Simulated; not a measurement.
# WS2/WS2 (multilayer of trigonal-prismatic sheets): the gap up the ladder of methods, part 2 of 2

What gap does each level of theory give for WS2/WS2 (multilayer of trigonal-prismatic sheets), and in what time?

Density functionals, hybrids and G0W0, plane waves, PAW. Known limits of the many-body steps: finite bands, screening cutoff and k mesh; no spin-orbit coupling in G0W0; screening cutoff under 40 eV in some runs.

So far. Step 3 (PBE+SOC on the 9×9×1 mesh): Over mesh and listed points the gap is 1.290 eV, from k = Γ to k = (0.167, 0.167, 0.000). The least direct gap found is 1.669 eV, at k = (0.333, 0.333, 0.000). On the 9×9×1 mesh alone the same run gives 1.385 eV, so that mesh misses an edge of PBE+SOC: 1.385 − 1.290 = +0.095 eV. PBE+SOC against PBE: 1.290 − 1.353 = −0.063 eV, with the same mesh, set of files (read in its fully relativistic form for the spin-orbit run) and cutoff, and both edges at the same k points.

### 5. G0W0@PBE, 9×9×1 mesh, 478 empty bands, screening to 70 eV

G0W0 replaces the xc potential by a self-energy built once from the orbitals of the start. Levels are corrected in the window of bands that the input names, at points of the mesh.

This step: G0W0 on PBE, plane waves, PAW.

Input file input.yaml:

```yaml
crystal:
  lattice:
    - [3.1568945706, 0.0, 0.0]
    - [-1.5784472853, 2.7339508952, 0.0]
    - [0.0, 0.0, 41.7]
  atoms:
    - { symbol: W, position: [0.3333333333, 0.6666666667, 0.4270641574] }
    - { symbol: S, position: [0.6666666667, 0.3333333333, 0.4648241863] }
    - { symbol: S, position: [0.6666666667, 0.3333333333, 0.3892596599] }
    - { symbol: W, position: [0.6666666667, 0.3333333333, 0.5729358426] }
    - { symbol: S, position: [0.3333333333, 0.6666666667, 0.6107403401] }
    - { symbol: S, position: [0.3333333333, 0.6666666667, 0.5351758137] }
  periodic: [true, true, false]
kpoints:
  mp_grid: { grid: [9, 9, 1] }
hamiltonian:
  xc: pbe
scf:
  occupations: { method: fixed }
  convergence: { dr2_threshold: 1.0e-10 }
gw:
  n_empty_bands: 478
  ecut_chi: 70.0
  qp_bands: [v2, c2]
  qp_kpoints: band_edges
  screening: { model: contour_deformation }
```

Command:

```console
$ dft run input.yaml --threads 3 --pin off --max-ram 92160MiB --backend cuda --events-out ev --progress --plain --runs-dir out --devices 1 --max-vram 13GiB
```

Numbers of over 12 decimals in the logs are rounded to 6 here.

The log of the run:

```text
GPUs: using 1 of 1 available (devices: 1).
[...]
GPU FFT provider: cuFFT
GPU libraries: cuBLAS 13.8.2, cuFFT 12.4.0, cuSOLVER 12.3.4
Crystal: 6 atoms, lattice volume = 359.904 Å³
Basis set: ecut = 420 eV, 6919 PW (Γ)
Bands: 32, of which v1, the nominal top of the filled ones, is band 26 counted from 1 (25 counted from 0)
Symmetry: 12 space group operations
[...]
k-points: 12 of 81
[...]
1    28     -2.9699   -13.4698    -3.7599   -17.8395  0.7441    -2.3513    -2.3602  root
[...]
11    25     -5.7601   -18.6546     0.5991   -17.9522  0.7509    -5.8635    -5.8633  root
    11    26     -5.6401   -18.9259     0.5540   -18.2969  0.7509    -5.7151    -5.7150  root
    11    27     -3.7611   -15.8558    -3.4822   -19.9273  0.7511    -3.1655    -3.1718  root
    11    28     -3.7611   -15.8558    -3.4822   -19.9273  0.7511    -3.1655    -3.1718  root
[key lines of the parts left out:]
SCF converged after 10 iterations
Free energy (F): -24382.787278 eV
Fermi energy:    -5.267313 eV
```

Elapsed: 60 s, on 1 × NVIDIA H100 80GB HBM3 (shared by 6 runs) with 3 threads of AMD EPYC 7R13 (Zen 3), shared host; peak memory 2.4 GiB.

Numbers from this step:

* bands summed: 504
* plane waves in the screening matrix: 477
* G0W0 gap over the corrected points: 2.041 eV
* k of the valence top: 0, 0, 0
* k of the conduction bottom: 0.1111, 0.2222, 0
* starting gap on the mesh: 1.450 eV
* Z at the valence top: 0.7503
* Z at the conduction bottom: 0.7556
* least direct G0W0 gap over the corrected points: 2.543 eV

Over 9 of 12 irreducible mesh points the G0W0 gap is 2.041 eV, from k = Γ to k = (0.111, 0.222, 0.000). The PBE gap of this run on the mesh is 1.450 eV. The two states that bound the G0W0 gap lie that far apart at the start, so the correction of the gap is 2.041 − 1.450 = +0.591 eV.

### 6. The ladder

Each gap is the least one over the points named; times are wall times on shared hosts, not benchmarks. A G0W0 time includes the run's own self-consistent start. Runs with listed points see these and the mesh alone, so an edge that moves elsewhere is missed. Rows marked * are further runs, not shown as steps, whose inputs differ from the G0W0 step on the same start in the columns given; solver thresholds can differ too.

```tsv
level	mesh	files, cutoff	bands summed, screening	points	gap (eV)	valence top	conduction bottom	least direct gap (eV)	time
PBE	9×9×1	soft_2 PAW, 420 eV	-	mesh and path	1.353	Γ	(0.167, 0.167, 0.000)	1.879	9.2 s
PBE+SOC	9×9×1	soft_2 PAW, 420 eV	-	mesh and listed points	1.290	Γ	(0.167, 0.167, 0.000)	1.669	16 s
HSE06	9×9×1	soft_2 PAW, 420 eV	-	mesh and listed points	1.921	Γ	(0.167, 0.167, 0.000)	2.369	48 s
G0W0@PBE*	9×9×1	soft_2 PAW, 420 eV	217, 38 eV	9 of 12 irreducible mesh points	2.001	Γ	(0.111, 0.222, 0.000)	2.569	53 s
G0W0@PBE	9×9×1	soft_2 PAW, 420 eV	504, 70 eV	9 of 12 irreducible mesh points	2.041	Γ	(0.111, 0.222, 0.000)	2.543	60 s
```

### 7. Summary of results

| Property | Result |
| --- | --- |
| PBE, over mesh and path | 1.353 eV |
| PBE+SOC, over mesh and listed points | 1.290 eV |
| HSE06, over mesh and listed points | 1.921 eV |
| G0W0@PBE (504 bands, 9×9×1), over 9 of 12 irreducible mesh points | 2.041 eV |
| known limits | finite bands, screening cutoff and k mesh; no spin-orbit coupling in G0W0; screening cutoff under 40 eV in some runs |

The rows run from 1.290 eV (PBE+SOC) to 2.041 eV (G0W0@PBE (504 bands, 9×9×1)). They differ in bands and screening cutoff of G0W0 and the points over which the gap was sought as well as in level, so only pairs that share these are like for like. PBE+SOC against PBE: 1.290 − 1.353 = −0.063 eV, with the same mesh, set of files (read in its fully relativistic form for the spin-orbit run) and cutoff, and both edges at the same k points. The spin-orbit run sees mesh and listed points alone, so its gap is an upper bound: the coupling can move an edge off these points, and the change over the zone, its sign included where it is small, is not known. HSE06 against PBE: 1.921 − 1.353 = +0.568 eV, with the same mesh, files and cutoff, and both edges at the same k points. G0W0@PBE (504 bands, 9×9×1) moves the gap of its own start on the mesh by 2.041 − 1.450 = +0.591 eV, between the same two levels. Over mesh and path, PBE puts the conduction bottom at k = (0.167, 0.167, 0.000), where no G0W0 correction was computed. The G0W0 gap over the whole zone is therefore not known from this run; at its settings it can only be equal to or under the 2.041 eV found, and no correction is carried over from another point. For the start itself the gap is 1.353 eV over mesh and path and 1.450 eV on the mesh of the G0W0 run. What spin-orbit coupling does to the G0W0 levels was not computed, so no sum with the G0W0 gap is formed. For G0W0@PBE: from 217 bands and 38 eV to 504 bands and 70 eV the gap moves by 2.041 − 2.001 = +0.040 eV; bands and screening cutoff rise together, so their parts are not told apart. Two runs can't test a law of convergence, so the limit is not known. The G0W0 runs are scalar-relativistic. No pair of G0W0 runs that differ in the mesh alone is shown (9×9×1 is a supercell whose nearest images lie 28 Å apart), so the error from the mesh is not known here. G0W0 is shown with one set of atomic data (soft_2 PAW), so the error from the files is not known here. A screening cutoff under 40 eV is crude: G0W0@PBE with 217 bands at 38 eV.

[Paths, hosts, dates, memory and timing lines, banners, echoed tables and standing remarks are left out of the program output.]

[Logs are printed without paths, hosts, clocks, repeated set-up lines and the standing remarks that a program may print on its own settings, such as how far it seeks lower states.]

[Runs of the session that timed out or met a known fault of the program may be left out.]

[Cells called generated may have been cut or substituted from an entry of the Crystallography Open Database or the Materials Project.]

[Hosts, paths, dates, database ids (printed as entryN), source tags and the programs' standing remarks are cut or masked in the printed files.]
